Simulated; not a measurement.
# Minibands of GeI2/CdI2 superlattices, part 2 of 2

Wanted: band edges and complex bands along the stacking of GeI2/CdI2. The crystals are GeI2 1T layers and CdI2 1T layers, on a common net of side 4.28 Å (+0.7 % and +0.0 % against typed lattice constants near PBE's). Layer spacings come from each crystal relaxed along the normal on that net, and the joins take the mean spacing. The stacks are then relaxed. The first steps treat the bulk crystals alone.

PBE+D3(BJ) DFT, plane waves, PAW files (the session's first sound run).

So far, gap on the k-mesh (eV): step 3 (band edges, strain 0.0071, crystal GeI2 1T layers) 1.91; step 5 (the bulk crystal and its band edges, strain 0, crystal CdI2 1T layers) 2.38.

## (9) Relaxing the interfaces, stack GeI2 9 / CdI2 9, atomic layers of each crystal 9×9

This step: PBE+D3(BJ) DFT, plane waves, PAW files.

System of this step: GeI2 (9) / CdI2 (9). The cell holds 18 atoms: 12 I, 3 Ge and 3 Cd. Its edges and angles: a = 4.280 Å, b = 4.280 Å, c = 40.594 Å, α = 90.0°, β = 90.0°, γ = 120.0°. Regions: 0: GeI2, 9 atoms (6 I and 3 Ge); 1: CdI2, 9 atoms (6 I and 3 Cd). The structure's axis is c.

input.yaml

```yaml
crystal:
  lattice:
    - [4.28, 0.0, 0.0]
    - [-2.14, 3.7065887282, 0.0]
    - [0.0, 0.0, 40.5939389325]
  atoms:
    - { symbol: I, position: [0.3333333333, 0.6666666667, 0.0] }
    - { symbol: Ge, position: [0.0, 0.0, 0.0424929115] }
    - { symbol: I, position: [0.6666666667, 0.3333333333, 0.0849858231] }
    - { symbol: I, position: [0.3333333333, 0.6666666667, 0.1666078221] }
    - { symbol: Ge, position: [0.0, 0.0, 0.2091007337] }
    - { symbol: I, position: [0.6666666667, 0.3333333333, 0.2515936452] }
    - { symbol: I, position: [0.3333333333, 0.6666666667, 0.3332156442] }
    - { symbol: Ge, position: [0.0, 0.0, 0.3757085558] }
    - { symbol: I, position: [0.6666666667, 0.3333333333, 0.4182014673] }
    - { symbol: I, position: [0.3333333333, 0.6666666667, 0.5001522663] }
    - { symbol: Cd, position: [0.0, 0.0, 0.5423752224] }
    - { symbol: I, position: [0.6666666667, 0.3333333333, 0.5845981786] }
    - { symbol: I, position: [0.3333333333, 0.6666666667, 0.6668777775] }
    - { symbol: Cd, position: [0.0, 0.0, 0.7091007337] }
    - { symbol: I, position: [0.6666666667, 0.3333333333, 0.7513236898] }
    - { symbol: I, position: [0.3333333333, 0.6666666667, 0.8336032887] }
    - { symbol: Cd, position: [0.0, 0.0, 0.8758262449] }
    - { symbol: I, position: [0.6666666667, 0.3333333333, 0.918049201] }
kpoints:
  mp_grid: { grid: [8, 8, 2] }
scf:
  occupations: { method: fixed }
  max_iter: 120
hamiltonian:
  xc: pbe
  dispersion: d3bj
output:
  eigenvalues: false
  forces: true
relax:
  f_tol: 0.02
  max_steps: 40
```

The run is started by

```
> dft run input.yaml --threads 4 --pin off --max-ram 10240MiB --backend cpu --events-out ev --progress --plain --runs-dir out
```

It took 39 s on 4 threads of Arm Neoverse V2, shared host; peak memory 3.3 GiB; 2.6 min of CPU time.

Hardly anything moved in the relaxation; the energy changed by under 0.2 meV an atom.

Numbers from this step:

```yaml
free_energy: -127817.0566 eV
fermi_energy: 6.090 eV
```

The largest force component on a free atom ends at 0.0074 eV/Å.

## (10) Band edges of the superlattice, atomic layers of each crystal 9×9

This step: PBE DFT, plane waves, PAW files.

Another period, with its own band edges.

input.yaml, as its differences from that of step 9:

```diff
@@ -26,2 +26,3 @@
   mp_grid: { grid: [8, 8, 2] }
+  band_path: { path: [VBM, CBM], npoints: 24 }
 scf:
@@ -31,8 +32,6 @@
   xc: pbe
-  dispersion: d3bj
 output:
-  eigenvalues: false
-  forces: true
-relax:
-  f_tol: 0.02
-  max_steps: 40
+  eigenvalues: true
+  write_potential: true
+  write_density: true
+  volumetric_format: npy
```

Elapsed: 5.7 min, on 4 threads; peak memory 3.4 GiB.

Numbers from this step:

| Quantity | Value |
| --- | --- |
| free energy | -127811.3892 eV |
| gap on the k-mesh | 1.925 eV |
| gap on path | 1.915 eV, by band count; negative where bands overlap |
| edge places on path | 0, 0.2931 1/A along the path |

The electronic bands at the labelled points (eV, zero at the Fermi level (highest filled level under fixed occupations); v1 is the highest filled band, c1 the lowest empty one):

| point | v4 | v3 | v2 | v1 | c1 | c2 | c3 | c4 |
| --- | --- | --- | --- | --- | --- | --- | --- | --- |
| VBM | -0.44 | -0.18 | -0.08 | 0.01 | 2.35 | 2.48 | 2.65 | 2.79 |
| halfway | -0.45 | -0.29 | -0.12 | -0.01 | 2.18 | 2.25 | 2.32 | 2.46 |
| CBM | -0.46 | -0.45 | -0.30 | -0.07 | 1.93 | 2.02 | 2.10 | 2.25 |

The searched edges give 1.91 eV, against 1.93 eV on the mesh.

## (11) Minibands and complex bands along the stacking, atomic layers of each crystal 9×9

This step: PBE DFT, plane waves, PAW files; complex bands by layer matching along the plane's normal.

input.yaml, as its differences from that of step 10:

```diff
@@ -26,3 +26,2 @@
   mp_grid: { grid: [8, 8, 2] }
-  band_path: { path: [VBM, CBM], npoints: 24 }
 scf:
@@ -34,4 +33,6 @@
   eigenvalues: true
-  write_potential: true
-  write_density: true
-  volumetric_format: npy
+  transmission:
+    leads: [[0, 0]]
+    kpoints: [[0.0, 0.0], [0.0, 0.1667]]
+    e_range: [-1.5, 3.41]
+    de: 0.07
```

Wall time 59 s (4 threads); peak memory 3.3 GiB.

This step gave:

| Item | Value |
| --- | --- |
| decay constant at the filling level, zone centre | 0.2522 Å⁻¹ |
| decay constant at the filling level, slowest listed point | 0.2522 Å⁻¹ |

Lower lead, k parallel (0, 0); values up to 0.444 1/Å, a degenerate pair printed once or twice; energies at which all values exceed this have no row. Im kz of the slowest decaying states against energy, zero at the highest filled level on the SCF mesh:

| energy (eV) | decay 1 (Å⁻¹) | decay 2 (Å⁻¹) |
| --- | --- | --- |
| -1.430 | - | - |
| -1.220 | 0.0238 | 0.264 |
| -1.010 | 0.147 | - |
| -0.800 | 0.0849 | - |
| -0.590 | 0.173 | - |
| -0.380 | 0.0318 | 0.336 |
| -0.170 | 0.0609 | - |
| -0.030 | 0.0815 | - |
| 0.180 | 0.167 | - |
| 0.390 | 0.209 | - |
| 0.600 | 0.234 | - |
| 0.810 | 0.248 | - |
| 1.020 | 0.252 | - |
| 1.230 | 0.246 | - |
| 1.370 | 0.235 | - |
| 1.580 | 0.205 | - |
| 1.790 | 0.144 | - |
| 2.000 | - | - |
| 2.210 | 0.0523 | - |
| 2.420 | 0.124 | - |
| 2.630 | 0.0912 | 0.332 |
| 2.770 | 0.157 | 0.387 |
| 2.980 | 0.141 | - |
| 3.190 | 0.223 | - |
| 3.400 | 0.257 | - |

Lower lead, k parallel (0, 0.1667); values up to 0.444 1/Å, a degenerate pair printed once or twice; energies at which all values exceed this have no row. Im kz of the slowest decaying states against energy, zero at the highest filled level on the SCF mesh:

| energy (eV) | decay 1 (Å⁻¹) | decay 2 (Å⁻¹) | decay 3 (Å⁻¹) |
| --- | --- | --- | --- |
| -1.430 | 0.149 | 0.265 | - |
| -1.220 | 0.0655 | 0.123 | 0.146 |
| -1.010 | 0.0988 | 0.221 | - |
| -0.800 | 0.0661 | 0.269 | - |
| -0.590 | 0.0443 | 0.118 | 0.289 |
| -0.380 | 0.115 | 0.238 | 0.281 |
| -0.170 | 0.121 | 0.232 | 0.352 |
| -0.030 | 0.131 | 0.277 | 0.396 |
| 0.180 | 0.230 | 0.313 | 0.443 |
| 0.390 | 0.302 | 0.314 | - |
| 0.600 | 0.295 | 0.366 | - |
| 0.810 | 0.296 | 0.394 | - |
| 1.020 | 0.297 | 0.410 | - |
| 1.230 | 0.295 | 0.418 | - |
| 1.370 | 0.292 | 0.421 | - |
| 1.580 | 0.283 | 0.419 | - |
| 1.790 | 0.268 | 0.412 | - |
| 2.000 | 0.243 | 0.399 | - |
| 2.210 | 0.193 | 0.379 | - |
| 2.420 | 0.110 | 0.357 | - |
| 2.630 | 0.0652 | 0.332 | 0.441 |
| 2.770 | 0.0597 | 0.309 | 0.396 |
| 2.980 | 0.0896 | 0.248 | 0.285 |
| 3.190 | 0.0755 | 0.307 | 0.396 |
| 3.400 | 0.184 | 0.333 | 0.441 |

At the listed wavevectors the last open channel is at -0.52 eV and the next at +1.93 eV on the grid, wider than the gap, since narrow bands can fall between grid energies. At +0.95 eV, the grid energy nearest the filling level (the middle of the gap on the SCF mesh), the slowest state at the listed wavevectors decays with κ = 0.252 Å⁻¹, its amplitude falling by e over 4.0 Å.

## (12) Relaxing the interfaces, stack GeI2 6 / CdI2 12, atomic layers of each crystal 6×12

This step: PBE+D3(BJ) DFT, plane waves, PAW files.

System of this step: GeI2 (6) / CdI2 (12). The cell holds 18 atoms: 12 I, 2 Ge and 4 Cd. Cell: a = 4.280 Å, b = 4.280 Å, c = 40.599 Å, α = 90.0°, β = 90.0°, γ = 120.0°. Regions: 0: GeI2, 6 atoms (4 I and 2 Ge); 1: CdI2, 12 atoms (8 I and 4 Cd). The structure's axis is c.

input.yaml

```yaml
crystal:
  lattice:
    - [4.28, 0.0, 0.0]
    - [-2.14, 3.7065887282, 0.0]
    - [0.0, 0.0, 40.5987163964]
  atoms:
    - { symbol: I, position: [0.3333333333, 0.6666666667, 0.0] }
    - { symbol: Ge, position: [0.0, 0.0, 0.0424879112] }
    - { symbol: I, position: [0.6666666667, 0.3333333333, 0.0849758223] }
    - { symbol: I, position: [0.3333333333, 0.6666666667, 0.1665882165] }
    - { symbol: Ge, position: [0.0, 0.0, 0.2090761277] }
    - { symbol: I, position: [0.6666666667, 0.3333333333, 0.2515640388] }
    - { symbol: I, position: [0.3333333333, 0.6666666667, 0.3335051942] }
    - { symbol: Cd, position: [0.0, 0.0, 0.3757231818] }
    - { symbol: I, position: [0.6666666667, 0.3333333333, 0.4179411694] }
    - { symbol: I, position: [0.3333333333, 0.6666666667, 0.500211086] }
    - { symbol: Cd, position: [0.0, 0.0, 0.5424290735] }
    - { symbol: I, position: [0.6666666667, 0.3333333333, 0.5846470611] }
    - { symbol: I, position: [0.3333333333, 0.6666666667, 0.6669169777] }
    - { symbol: Cd, position: [0.0, 0.0, 0.7091349653] }
    - { symbol: I, position: [0.6666666667, 0.3333333333, 0.7513529529] }
    - { symbol: I, position: [0.3333333333, 0.6666666667, 0.8336228695] }
    - { symbol: Cd, position: [0.0, 0.0, 0.875840857] }
    - { symbol: I, position: [0.6666666667, 0.3333333333, 0.9180588446] }
kpoints:
  mp_grid: { grid: [8, 8, 2] }
scf:
  occupations: { method: fixed }
  max_iter: 120
hamiltonian:
  xc: pbe
  dispersion: d3bj
output:
  eigenvalues: false
  forces: true
relax:
  f_tol: 0.02
  max_steps: 40
```

Run time: 40 s. Hardware: 4 threads; peak memory 3.3 GiB.

Hardly anything moved in the relaxation; the energy changed by under 0.2 meV an atom.

The largest force component on a free atom ends at 0.0074 eV/Å.

## (13) Band edges of the superlattice, atomic layers of each crystal 6×12

This step: PBE DFT, plane waves, PAW files.

input.yaml, as its differences from that of step 12:

```diff
@@ -26,2 +26,3 @@
   mp_grid: { grid: [8, 8, 2] }
+  band_path: { path: [VBM, CBM], npoints: 24 }
 scf:
@@ -31,8 +32,6 @@
   xc: pbe
-  dispersion: d3bj
 output:
-  eigenvalues: false
-  forces: true
-relax:
-  f_tol: 0.02
-  max_steps: 40
+  eigenvalues: true
+  write_potential: true
+  write_density: true
+  volumetric_format: npy
```

Wall time 5.9 min (4 threads); peak memory 3.5 GiB; 23 min of CPU time.

The electronic bands at the labelled points (eV, zero at the Fermi level (highest filled level under fixed occupations); v1 is the highest filled band, c1 the lowest empty one):

| point | v4 | v3 | v2 | v1 | c1 | c2 | c3 | c4 |
| --- | --- | --- | --- | --- | --- | --- | --- | --- |
| VBM | -0.45 | -0.44 | -0.10 | 0.01 | 2.43 | 2.59 | 2.79 | 2.85 |
| halfway | -0.47 | -0.43 | -0.22 | -0.02 | 2.21 | 2.30 | 2.40 | 2.61 |
| CBM | -0.46 | -0.44 | -0.44 | -0.11 | 1.95 | 2.09 | 2.17 | 2.49 |

The searched edges give 1.94 eV, against 1.95 eV on the mesh.

## (14) Minibands and complex bands along the stacking, atomic layers of each crystal 6×12

This step: PBE DFT, plane waves, PAW files; complex bands by layer matching along the plane's normal.

input.yaml, as its differences from that of step 13:

```diff
@@ -26,3 +26,2 @@
   mp_grid: { grid: [8, 8, 2] }
-  band_path: { path: [VBM, CBM], npoints: 24 }
 scf:
@@ -34,4 +33,6 @@
   eigenvalues: true
-  write_potential: true
-  write_density: true
-  volumetric_format: npy
+  transmission:
+    leads: [[0, 0]]
+    kpoints: [[0.0, 0.0], [-0.1406, -0.0365]]
+    e_range: [-1.5, 3.44]
+    de: 0.07
```

The job ended after 66 s (4 threads; peak memory 3.3 GiB; 4.3 min of CPU time).

At the listed wavevectors the last open channel is at -0.38 eV and the next at +2.07 eV on the grid, wider than the gap, since narrow bands can fall between grid energies. At +0.95 eV, the grid energy nearest the filling level (the middle of the gap on the SCF mesh), the slowest state at the listed wavevectors decays with κ = 0.227 Å⁻¹, its amplitude falling by e over 4.4 Å.

## (15) The same cell, other settings

This step: PBE DFT, plane waves, PAW files; complex bands by layer matching along the plane's normal; changed: output.transmission.de = 0.5, output.transmission.e_range = [-2, 2].

This run repeats an earlier one, its twin (the minibands run), with two settings changed (output.transmission.e_range, output.transmission.de; files written aside). The setting was drawn as a possible misstep, on purpose.

input.yaml, as its differences from that of step 14:

```diff
@@ -36,3 +36,3 @@
     kpoints: [[0.0, 0.0], [-0.1406, -0.0365]]
-    e_range: [-1.5, 3.44]
-    de: 0.07
+    e_range: [-2, 2]
+    de: 0.5
```

The job ended after 51 s (4 threads; peak memory 3.3 GiB; 3.3 min of CPU time).

This number moved little. The least decay constant is 0.227 Å⁻¹ against 0.227 Å⁻¹ in the twin: no change within 1 %, at 0.76 times the CPU time.

Side by side:

| quantity | this run | sound run | difference |
| --- | --- | --- | --- |
| decay constant at the filling level, zone centre (Å⁻¹) | 0.22737 | 0.22734 | 3.0e-5 |
| decay constant at the filling level, slowest listed point (Å⁻¹) | 0.2274 | 0.2273 | 1.0e-4 |

## (16) Outcome

```json
{
 "gap, 3+3 layers": "1.93 eV",
 "gap, 9+9 layers": "1.91 eV",
 "gap, 6+12 layers": "1.94 eV",
 "least decay at +0.95 eV, listed points, 3+3 layers": "0.247 Å⁻¹",
 "least decay at +0.95 eV, listed points, 9+9 layers": "0.252 Å⁻¹",
 "least decay at +0.95 eV, listed points, 6+12 layers": "0.227 Å⁻¹"
}
```

The gap is smallest for 9+9 layers and largest for 6+12, a spread of 0.026 eV (1.91 to 1.94 eV). Both layers differ between these two. A semilocal functional narrows gaps.

[Logs are printed without paths, hosts, clocks, repeated set-up lines and the standing remarks that a program may print on its own settings, such as how far it seeks lower states.]

[Hosts, paths, dates, database ids (printed as entryN), source tags and the programs' standing remarks are cut or masked in the printed files.]
